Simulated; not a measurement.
# A bimetallic surface: Li on Ti(0001), three quarters in the top layer, both faces, part 2 of 3

Aim: core-level shifts, shell centres and work function of Li on Ti(0001), three quarters in the top layer, both faces.

DFT, PBEsol, plane-wave PAW, default files, scalar-relativistic (the session's first sound run).

So far, work function, upper face (eV): step 2 (the clean face) 4.50; step 3 (relaxing the atoms) 3.40.

## (4) Bands by layer (continued)

Sums over each group's atoms; a table of it gives point samples, which can step over narrow peaks. The DOS of the group by E, zero at the Fermi level; 7 of 10 lines; values in states/eV:

| E (eV) | other layers: Ti 3d | layer 2: Ti 3d | layer 3: Ti 3d | layer 1: Ti 3d | other layers: Ti 4s | layer 2: Ti 4s | layer 3: Ti 4s |
| --- | --- | --- | --- | --- | --- | --- | --- |
| -7.53 | 0 | 0 | 0 | 0 | 0 | 0 | 0 |
| -7.12 | 0 | 0 | 0 | 0 | 0 | 0 | 0 |
| -6.92 | 0 | 0 | 0 | 0 | 0 | 0 | 0 |
| -6.53 | 0 | 0 | 0 | 0 | 0 | 0 | 0 |
| -6.12 | 0 | 0 | 0 | 0 | 1.9e-4 | 1.8e-4 | 3.0e-4 |
| -5.92 | 2.2e-5 | 1.9e-5 | 8.0e-5 | 0 | 0.0146 | 0.0138 | 0.0235 |
| -5.53 | 0.00112 | 8.4e-4 | 0.00136 | 2.7e-4 | 0.302 | 0.285 | 0.487 |
| -5.33 | 0.00198 | 0.00155 | 0.00124 | 4.4e-4 | 0.202 | 0.191 | 0.326 |
| -4.92 | 0.00505 | 0.00409 | 0.00301 | 9.6e-4 | 0.273 | 0.257 | 0.437 |
| -4.53 | 0.0401 | 0.0357 | 0.0238 | 0.00438 | 0.955 | 0.864 | 0.884 |
| -4.33 | 0.0356 | 0.0319 | 0.0271 | 0.00368 | 0.751 | 0.671 | 0.581 |
| -3.92 | 0.0359 | 0.0314 | 0.0427 | 0.00452 | 0.647 | 0.558 | 0.226 |
| -3.52 | 0.147 | 0.128 | 0.234 | 0.0193 | 1.38 | 1.16 | 0.847 |
| -3.33 | 0.155 | 0.139 | 0.313 | 0.0163 | 0.844 | 0.653 | 0.775 |
| -2.92 | 0.635 | 0.567 | 0.982 | 0.0685 | 1.71 | 1.39 | 1.76 |
| -2.52 | 1.31 | 1.19 | 2.01 | 0.113 | 1.05 | 0.665 | 1.07 |
| -2.33 | 2.63 | 2.37 | 3.99 | 0.253 | 1.64 | 1.33 | 1.13 |
| -1.93 | 4.37 | 3.90 | 4.38 | 0.464 | 1.45 | 0.974 | 0.612 |
| -1.52 | 5.59 | 4.79 | 4.41 | 0.801 | 0.798 | 0.534 | 0.240 |
| -1.32 | 8.42 | 7.30 | 7.17 | 1.12 | 0.838 | 0.641 | 0.270 |
| -0.93 | 4.77 | 3.52 | 3.06 | 1.25 | 0.342 | 0.239 | 0.0675 |
| -0.72 | 4.76 | 3.50 | 3.47 | 1.27 | 0.358 | 0.225 | 0.153 |
| -0.33 | 8.58 | 6.15 | 4.84 | 2.43 | 0.607 | 0.402 | 0.276 |
| 0.07 | 11.3 | 6.11 | 4.63 | 5.17 | 0.527 | 0.357 | 0.322 |
| 0.28 | 10.9 | 6.09 | 5.00 | 4.78 | 0.652 | 0.495 | 0.376 |
| 0.68 | 8.68 | 7.64 | 7.81 | 1.04 | 0.570 | 0.379 | 0.196 |

This run's widths, added to any smearing of the DOS itself: Gaussian 0.35 eV, Lorentzian 0.05 eV plus 0.08 an eV of depth. Intensity against binding energy, zero at the Fermi level; values in % of the maximum within 13 eV:

| binding energy (eV) | 21.2 eV | 100 eV | 1486.7 eV | 2150 eV | 8047.8 eV |
| --- | --- | --- | --- | --- | --- |
| -1.0 | 1.13 | 1.09 | 1.54 | 1.42 | 1.17 |
| -0.5 | 2.73 | 2.70 | 3.23 | 2.79 | 2.00 |
| 0.0 | 55.5 | 56.8 | 52.8 | 40.1 | 19.5 |
| 0.5 | 92.1 | 91.3 | 93.8 | 73.9 | 40.6 |
| 1.0 | 75.7 | 73.8 | 79.0 | 63.1 | 36.5 |
| 1.5 | 80.8 | 76.2 | 96.7 | 83.9 | 60.4 |
| 2.0 | 56.7 | 51.7 | 97.5 | 98.4 | 93.3 |
| 2.5 | 29.7 | 26.5 | 78.5 | 87.8 | 95.3 |
| 3.0 | 12.2 | 10.2 | 60.0 | 72.9 | 86.4 |
| 3.5 | 5.76 | 4.61 | 45.0 | 56.4 | 69.0 |
| 4.0 | 3.14 | 2.45 | 32.9 | 41.8 | 51.9 |
| 4.5 | 2.06 | 1.58 | 27.5 | 35.3 | 44.2 |
| 5.0 | 1.16 | 0.919 | 17.6 | 22.6 | 28.4 |
| 5.5 | 0.756 | 0.610 | 12.0 | 15.5 | 19.4 |
| 6.0 | 0.421 | 0.355 | 4.71 | 5.99 | 7.45 |
| 6.5 | 0.272 | 0.237 | 1.89 | 2.36 | 2.87 |
| 7.0 | 0.206 | 0.183 | 1.13 | 1.38 | 1.65 |
| 7.5 | 0.166 | 0.148 | 0.788 | 0.953 | 1.13 |

Maxima picked by a test of local sharpness, so broad peaks and shoulders can be missing; peaks within 0.45 eV of a curve's cut are left out. Valence peaks, by row:

| photon energy (eV) | binding energy (eV) | height (% of the maximum within 13 eV) | main shell | its share (%) |
| --- | --- | --- | --- | --- |
| 21.2 | 1.3 | 91.01 | Ti 3d | 94.5 |
| 21.2 | 0.35 | 100 | Ti 3d | 94.67 |
| 100 | 1.3 | 86.47 | Ti 3d | 98.3 |
| 100 | 0.3 | 100 | Ti 3d | 98.56 |
| 1487 | 2 | 97.69 | Ti 4s | 56.41 |
| 1487 | 1.35 | 100 | Ti 3d | 66.05 |
| 1487 | 0.35 | 99.56 | Ti 3d | 72.72 |
| 2150 | 2.1 | 100 | Ti 4s | 75.45 |
| 2150 | 0.4 | 77.62 | Ti 3d | 56.46 |
| 8048 | 2.75 | 97.57 | Ti 4s | 99.02 |
| 8048 | 2.2 | 100 | Ti 4s | 97.73 |
| 8048 | 0.4 | 41.83 | Ti 4s | 87.9 |

From the Fermi level. The planar mean, electrostatic potential by z:

z (Å), planar mean, electrostatic potential (eV) and a bar from the least value:
```
      0.0        3.4 ##############################
      0.5        3.4 ##############################
      1.0        3.4 ##############################
      1.5        3.4 ##############################
      2.0        3.4 ##############################
      2.5        3.4 ##############################
      3.0        3.4 ##############################
      3.5        3.4 ##############################
      4.0        3.3 ##############################
      4.5        3.3 ##############################
      5.0        3.0 #############################
      5.5        2.5 ############################
      6.0        1.2 ##########################
      6.5       -2.0 ####################
      7.0       -6.1 ############
      7.5       -3.9 ################
      8.0       -1.0 ######################
      8.5       -1.8 ####################
      9.0       -9.4 #####
      9.5      -12.3 
     10.0       -7.1 ##########
     10.5       -1.1 #####################
     11.0       -5.8 ############
     11.5      -12.2 
     12.0      -10.4 ####
     12.5       -2.7 ##################
     13.0       -2.5 ###################
     13.5      -10.0 ####
     14.0      -12.2 
     14.5       -6.3 ############
     15.0       -0.5 #######################
     15.5       -1.9 ####################
     16.0       -5.4 #############
     16.5       -4.9 ##############
     17.0       -0.3 #######################
     17.5        1.8 ###########################
     18.0        2.8 #############################
     18.5        3.2 ##############################
     19.0        3.3 ##############################
     19.5        3.4 ##############################
     20.0        3.4 ##############################
     20.5        3.4 ##############################
     21.0        3.4 ##############################
     21.5        3.4 ##############################
     22.0        3.4 ##############################
     22.5        3.4 ##############################
     23.0        3.4 ##############################
```

Shapes are the site's partial DOS without matrix elements, which overweights lines from ligand s bands. Table of intensity, Ti L-alpha by emission energy less the core level's binding energy, zero at the Fermi level; read off at these points:

emission energy less the core level's binding energy (eV), intensity, Ti L-alpha (% of the unpolarised maximum) and a bar:
```
    -7.50        0.3 
    -7.00        0.4 
    -6.50        0.5 
    -6.00        0.6 
    -5.50        0.8 
    -5.00        1.2 
    -4.50        1.9 
    -4.00        3.1 #
    -3.50        6.0 ##
    -3.00       13.4 ####
    -2.50       33.0 ##########
    -2.00       61.1 ##################
    -1.50       87.5 ##########################
    -1.27       96.4 #############################
    -1.00       85.8 ##########################
    -0.50       96.3 #############################
    -0.38       99.9 ##############################
     0.00       58.8 ##################
     0.50        8.2 ##
     1.00        3.3 #
```

Sums over each group's atoms; left-over states aren't shared out by site. Site centres, by row:

| group | element | shell | occupied states | centre of occupied part (eV) | centre up to the window's top (eV) |
| --- | --- | --- | --- | --- | --- |
| layer 1 | Ti | 4s | 1.043 | -2.218 | -1.896 |
| layer 1 | Ti | 3d | 3.056 | -0.805 | -0.3304 |
| layer 1 | Li | 2s | 2.2 | -1.686 | -1.163 |
| layer 2 | Ti | 4s | 3.646 | -2.815 | -2.537 |
| layer 2 | Ti | 3d | 11.95 | -1.186 | -0.6806 |
| layer 3 | Ti | 4s | 3.407 | -3.115 | -2.898 |
| layer 3 | Ti | 3d | 11.94 | -1.362 | -0.8403 |
| other layers | Ti | 4s | 4.689 | -2.682 | -2.39 |
| other layers | Ti | 3d | 15 | -1.108 | -0.5965 |
| other layers | Li | 2s | 2.2 | -1.686 | -1.163 |

The spectra weight each projected shell by its atomic cross section (Dirac–Hartree–Slater) and angular factor, for linear light with the analyser at 0° from the polarisation. Broadening, on top of any smearing of the DOS itself: a Gaussian of 0.35 eV and a Lorentzian of 0.05 eV plus 0.08 times the binding energy (full widths), Fermi edge at 77 K. Each atom is damped by exp[−depth/(λ cos θ)], θ = 45° from the normal, λ from the universal curve. Curves are cut 10 eV under the photon energy, above any shell that the free atom's threshold puts out of reach, or at the lower edge of the window: 7.6 eV at 21.2 eV, 7.6 eV at 100 eV, 7.6 eV at 1486.7 eV, 7.6 eV at 2150 eV and 7.6 eV at 8047.8 eV. A star in tables and legends marks shells that hold the states left over by the projection (4.0 % of the filled ones), a stand-in for orbitals that the files don't project on. Dipole terms alone, which is rough above 3 keV; no background, satellites or final-state effects.

How the area divides among the shells (%):

| shell | 21.2 eV | 100 eV | 1486.7 eV | 2150 eV | 8047.8 eV |
| --- | --- | --- | --- | --- | --- |
| Ti 4s | 2.3 | 2.2 | 55.0 | 71.6 | 96.8 |
| Ti 4p* | 0.2 | 0.2 | 1.9 | 1.8 | 0.6 |
| Ti 3d | 91.7 | 96.7 | 42.1 | 25.8 | 2.3 |
| Li 2s | 5.6 | 1.0 | 1.0 | 0.9 | 0.3 |

Cross sections used, in Mb an electron:

| shell | 21.2 eV | 100 eV | 1486.7 eV | 2150 eV | 8047.8 eV |
| --- | --- | --- | --- | --- | --- |
| Ti 4s | 0.081 | 0.022 | 2.3e-4 | 1.0e-4 | 4.7e-6 |
| Ti 4p* | 0.049 | 0.0093 | 5.3e-5 | 1.9e-5 | 2.8e-7 |
| Ti 3d | 2.5 | 0.44 | 9.2e-5 | 2.2e-5 | 7.8e-8 |
| Li 2s | 0.47 | 0.018 | 1.1e-5 | 3.4e-6 | 4.6e-8 |

Regions along c: top from 13.3 to 20.3 Å, middle from 10.0 to 13.3 Å.

States with weight above 0.08 nearest the zero at Γ of the zone, within the window kept, -5.7 to 1.0 eV (levels that the program groups as degenerate share a row):

| E (eV) | weight, total | weight, top | weight, middle |
| --- | --- | --- | --- |
| -0.47 | 0.28 | 0.14 | 0.00 |
| -0.34 | 0.10 | 0.05 | 0.00 |
| -0.12 | 0.27 | 0.13 | 0.01 |
| 0.06 | 0.67 | 0.30 | 0.05 |
| 0.14 | 0.63 | 0.29 | 0.04 |
| 0.17 | 0.52 | 0.21 | 0.10 |
| 0.20 | 0.30 | 0.14 | 0.01 |
| 0.36 | 0.23 | 0.10 | 0.02 |
| 0.73 | 1.25 | 0.46 | 0.33 |
| 0.78 | 1.73 | 0.13 | 1.47 |

States with weight above 0.08 nearest the zero at M of the zone, within the window kept, -5.7 to 1.0 eV (levels that the program groups as degenerate share a row):

| E (eV) | weight, total | weight, top | weight, middle |
| --- | --- | --- | --- |
| -0.47 | 0.24 | 0.09 | 0.06 |
| -0.40 | 0.65 | 0.25 | 0.16 |
| -0.34 | 0.63 | 0.23 | 0.18 |
| -0.12 | 0.58 | 0.25 | 0.08 |
| 0.06 | 0.11 | 0.05 | 0.01 |
| 0.14 | 0.12 | 0.06 | 0.01 |
| 0.17 | 0.49 | 0.21 | 0.07 |
| 0.20 | 0.57 | 0.25 | 0.08 |
| 0.36 | 0.59 | 0.26 | 0.07 |
| 0.73 | 0.25 | 0.05 | 0.15 |

The largest force component on a free atom is 0.013 eV/Å, so the atoms are at rest for these settings too. At the Fermi level the DOS is 27.83 states/eV a cell, and on the broadened curves Ti 3d holds 83 % of the total there.

## (5) Core holes

Core levels are what XPS measures. Each chosen atom gets a core hole in a self-consistent pass of its own.

The input, input.yaml:

```yaml
crystal:
  lattice:
    - [5.88, 0.0, 0.0]
    - [2.94, 5.0922293743, 0.0]
    - [0.0, 0.0, 23.3]
  atoms:
    - { symbol: Li, position: [0.0013963321, 0.0013963321, 0.7003300641] }
    - { symbol: Li_h, position: [0.4972073359, 0.0013963321, 0.7003300641] }
    - { symbol: Li_h, position: [0.0013963321, 0.4972073359, 0.7003300641] }
    - { symbol: Ti_h, position: [0.5, 0.5, 0.6786658267] }
    - { symbol: Ti_h, position: [0.8255989072, 0.3372005464, 0.5940265608] }
    - { symbol: Ti, position: [0.3372005464, 0.3372005464, 0.5940265608] }
    - { symbol: Ti, position: [0.8333333333, 0.8333333333, 0.5993815131] }
    - { symbol: Ti, position: [0.3372005464, 0.8255989072, 0.5940265608] }
    - { symbol: Ti_h, position: [0.0, 0.0, 0.5] }
    - { symbol: Ti, position: [0.5, 0.0, 0.5] }
    - { symbol: Ti, position: [0.0, 0.5, 0.5] }
    - { symbol: Ti, position: [0.5, 0.5, 0.5] }
    - { symbol: Ti, position: [0.8255989072, 0.3372005464, 0.4059734392] }
    - { symbol: Ti, position: [0.3372005464, 0.3372005464, 0.4059734392] }
    - { symbol: Ti, position: [0.8333333333, 0.8333333333, 0.4006184869] }
    - { symbol: Ti, position: [0.3372005464, 0.8255989072, 0.4059734392] }
    - { symbol: Li, position: [0.0013963321, 0.0013963321, 0.2996699359] }
    - { symbol: Li, position: [0.4972073359, 0.0013963321, 0.2996699359] }
    - { symbol: Li, position: [0.0013963321, 0.4972073359, 0.2996699359] }
    - { symbol: Ti, position: [0.5, 0.5, 0.3213341733] }
kpoints:
  mp_grid: { grid: [6, 6, 1] }
scf:
  occupations: { method: fermi_dirac, width: 0.05 }
  n_extra_bands: 16
hamiltonian:
  xc: pbesol
  pseudopotentials: { kind: paw }
output:
  forces: true
  write_potential: true
  volumetric_format: []
  core_levels:
    shells: { Ti_h: "2p", Li_h: "1s" }
    counted_from: fermi_level
    add_spin: false
```

Command:

```bash
$ dft run input.yaml --threads 4 --pin off --max-ram 14336MiB --backend cpu --events-out ev --progress --plain --runs-dir out
```

It took 0.17 s on 4 threads of Arm Neoverse V1, shared host; peak memory 0.11 GiB.

The program refused the input before any cycle.

The program's message: “Error: pseudopotential record <dir> output.core_levels.shells: no 1s core hole can be made of this Li record: its frozen core holds no 1s shell, nor is that a full one between the 1s and the outermost …”

## (6) With LDA

This step: DFT, LDA, plane-wave PAW, default files, scalar-relativistic.

The run is repeated with LDA on the same cell, to see how much the levels hang on the functional.

The input, input.yaml:

```yaml
crystal:
  lattice:
    - [5.88, 0.0, 0.0]
    - [2.94, 5.0922293743, 0.0]
    - [0.0, 0.0, 23.3]
  atoms:
    - { symbol: Li, position: [0.0013963321, 0.0013963321, 0.7003300641] }
    - { symbol: Li, position: [0.4972073359, 0.0013963321, 0.7003300641] }
    - { symbol: Li, position: [0.0013963321, 0.4972073359, 0.7003300641] }
    - { symbol: Ti, position: [0.5, 0.5, 0.6786658267] }
    - { symbol: Ti, position: [0.8255989072, 0.3372005464, 0.5940265608] }
    - { symbol: Ti, position: [0.3372005464, 0.3372005464, 0.5940265608] }
    - { symbol: Ti, position: [0.8333333333, 0.8333333333, 0.5993815131] }
    - { symbol: Ti, position: [0.3372005464, 0.8255989072, 0.5940265608] }
    - { symbol: Ti, position: [0.0, 0.0, 0.5] }
    - { symbol: Ti, position: [0.5, 0.0, 0.5] }
    - { symbol: Ti, position: [0.0, 0.5, 0.5] }
    - { symbol: Ti, position: [0.5, 0.5, 0.5] }
    - { symbol: Ti, position: [0.8255989072, 0.3372005464, 0.4059734392] }
    - { symbol: Ti, position: [0.3372005464, 0.3372005464, 0.4059734392] }
    - { symbol: Ti, position: [0.8333333333, 0.8333333333, 0.4006184869] }
    - { symbol: Ti, position: [0.3372005464, 0.8255989072, 0.4059734392] }
    - { symbol: Li, position: [0.0013963321, 0.0013963321, 0.2996699359] }
    - { symbol: Li, position: [0.4972073359, 0.0013963321, 0.2996699359] }
    - { symbol: Li, position: [0.0013963321, 0.4972073359, 0.2996699359] }
    - { symbol: Ti, position: [0.5, 0.5, 0.3213341733] }
kpoints:
  mp_grid: { grid: [6, 6, 1] }
scf:
  occupations: { method: fermi_dirac, width: 0.05 }
  n_extra_bands: 20
hamiltonian:
  xc: lda
  pseudopotentials: { kind: paw }
output:
  forces: true
  write_potential: true
  volumetric_format: []
  eigenstates:
    kpoints:
      - [0.33333333, -0.33333333, 0.0]
      - [0.25, -0.375, 0.0]
      - [0.16666667, -0.41666667, 0.0]
      - [0.08333333, -0.45833333, 0.0]
      - [0.0, 0.5, 0.0]
      - [-0.08333333, 0.45833333, 0.0]
      # [... 29 more points ...]
      - [0.25, 0.5, 0.0]
      - [0.29166667, -0.41666667, 0.0]
    e_range: [-8.0, 4.0]
    unfold:
      supercell_matrix: [[2, 0, 0], [0, 2, 0], [0, 0, 1]]
      layers:
        axis: 3
        edges: [0.145941, 0.429479, 0.429579, 0.570419, 0.570519, 0.872003]
```

It took 3.1 min on 4 threads; peak memory 2.9 GiB; 12 min of CPU time.

Numbers from this step:

```yaml
free_energy: -35506.8717 eV
energy_at_zero_smearing: -35506.7589 eV
smearing_term_ts: 0.2256 eV
fermi_energy: 3.098 eV
work_function_upper_face: 3.481 eV
work_function_lower_face: 3.481 eV
```

A(k,E), total over k along the path and E. Zero: Fermi level.

Values in eV⁻¹, 12 rows by 16 columns, each cell a mean:
```
1.82 2.35 3.08 3.12 3.68 5.64 7.03 6.54 4.82 3.71 3.50 2.87 2.47 2.77 2.56 1.83
3.73 3.61 3.38 3.37 4.12 4.29 3.65 3.88 4.39 3.54 2.86 3.07 3.22 3.25 3.38 3.73
3.79 3.17 2.97 3.07 2.09 1.22 1.12 1.12 1.42 2.45 2.70 2.39 2.27 2.54 3.29 3.82
4.58 4.14 3.37 2.63 1.69 0.79 0.57 0.63 1.10 2.15 2.51 2.45 2.30 2.51 3.50 4.51
0.75 1.61 1.92 1.45 1.50 2.00 2.06 2.06 1.80 1.47 1.76 2.37 2.81 2.92 1.97 0.78
0.20 0.23 0.96 1.23 1.07 1.10 0.80 0.91 1.18 1.07 1.45 1.34 0.90 0.52 0.25 0.20
0.09 0.10 0.22 0.94 1.05 0.62 0.92 0.78 0.78 1.05 0.81 0.17 0.14 0.12 0.10 0.09
0.05 0.06 0.07 0.36 0.89 1.01 1.07 1.08 0.85 0.88 0.14 0.08 0.07 0.07 0.05 0.05
0.03 0.03 0.04 0.06 0.48 0.95 0.55 0.70 0.95 0.15 0.05 0.04 0.04 0.04 0.04 0.03
0.02 0.02 0.03 0.03 0.07 0.33 0.86 0.66 0.15 0.05 0.03 0.03 0.03 0.03 0.02 0.02
0.02 0.02 0.02 0.02 0.03 0.06 0.08 0.07 0.04 0.03 0.02 0.02 0.02 0.02 0.02 0.02
0.01 0.01 0.01 0.02 0.02 0.03 0.04 0.03 0.03 0.02 0.02 0.01 0.01 0.01 0.01 0.01
```
Columns: k along the path (Å⁻¹) from 0 to 3.37; rows upwards: E (eV) from -7.7 to 1.19.

Peaks of A(k,E) at the labelled points: for each region the eleven nearest the zero at most, each over 6 % of that point's highest, less those above the energy where the solved bands run out; weight and spread sum the levels within three half widths or 0.3 eV, so near peaks share levels. Peaks of the spectral function, the first 40 of 54 rows:

| point | weight on | E (eV) | A (1/eV) | weight near the peak | rms spread of levels (eV) |
| --- | --- | --- | --- | --- | --- |
| K | total | -1.24 | 6.592 | 6.208 | 0.264 |
| K | total | -0.86 | 5.835 | 4.627 | 0.212 |
| K | total | -0.34 | 3.4 | 1.819 | 0.191 |
| K | total | 0.16 | 4.908 | 3.399 | 0.189 |
| K | top | -1.24 | 1.404 | 1.563 | 0.269 |
| K | top | -0.86 | 1.938 | 1.321 | 0.212 |
| K | top | -0.32 | 1.366 | 0.922 | 0.222 |
| K | top | -0.22 | 1.379 | 1.258 | 0.229 |
| K | top | 0.16 | 1.813 | 1.346 | 0.202 |
| K | middle | -1.24 | 3.779 | 3.078 | 0.238 |
| K | middle | -0.34 | 0.669 | 0.22 | 0.181 |
| K | middle | 0.18 | 1.283 | 0.706 | 0.117 |
| Γ | total | -5.66 | 2.155 | 0.987 | 0 |
| Γ | total | -4.54 | 2.167 | 0.97 | 0 |
| Γ | total | -3.36 | 2.219 | 0.973 | 0 |
| Γ | total | -2.2 | 2.92 | 2.032 | 0.142 |
| Γ | total | 0.14 | 5.1 | 2.712 | 0.138 |
| Γ | total | 0.78 | 9.721 | 7.542 | 0.204 |
| Γ | top | -5.66 | 0.442 | 0.196 | 0 |
| Γ | top | -4.54 | 0.899 | 0.409 | 0 |
| Γ | top | -3.36 | 0.675 | 0.289 | 0 |
| Γ | top | -2.2 | 1.237 | 0.853 | 0.141 |
| Γ | top | -0.76 | 0.42 | 0.289 | 0.236 |
| Γ | top | 0.14 | 2.151 | 1.231 | 0.141 |
| Γ | top | 0.76 | 2.103 | 2.033 | 0.236 |
| Γ | top | 1.16 | 2.273 | 1.565 | 0.166 |
| Γ | middle | -5.66 | 1.27 | 0.593 | 0 |
| Γ | middle | -4.54 | 0.367 | 0.152 | 0 |
| Γ | middle | -3.36 | 0.869 | 0.394 | 0 |
| Γ | middle | -2.22 | 0.446 | 0.325 | 0.148 |
| Γ | middle | 0.78 | 5.515 | 3.468 | 0.145 |
| M | total | -2.4 | 4.254 | 2.989 | 0.179 |
| M | total | -2.04 | 2.761 | 2.989 | 0.179 |
| M | total | -1.24 | 3.027 | 1.944 | 0.141 |
| M | total | -0.78 | 1.588 | 1.804 | 0.332 |
| M | total | -0.34 | 3.699 | 2.476 | 0.207 |
| M | total | 0.18 | 3.951 | 2.466 | 0.165 |
| M | total | 0.74 | 2.783 | 2.486 | 0.277 |
| M | total | 1.06 | 2.604 | 2.481 | 0.238 |
| M | top | -2.36 | 0.916 | 0.728 | 0.186 |

[end of part 2 of 3]

[Logs are printed without paths, hosts, clocks, repeated set-up lines and the standing remarks that a program may print on its own settings, such as how far it seeks lower states.]

[Hosts, paths, dates, database ids (printed as entryN), source tags and the programs' standing remarks are cut or masked in the printed files.]

[Maps of the electrostatic potential energy from the program leave out the sawtooth potential of an applied field or a dipole correction, so their vacuum need not be flat; work functions include it.]
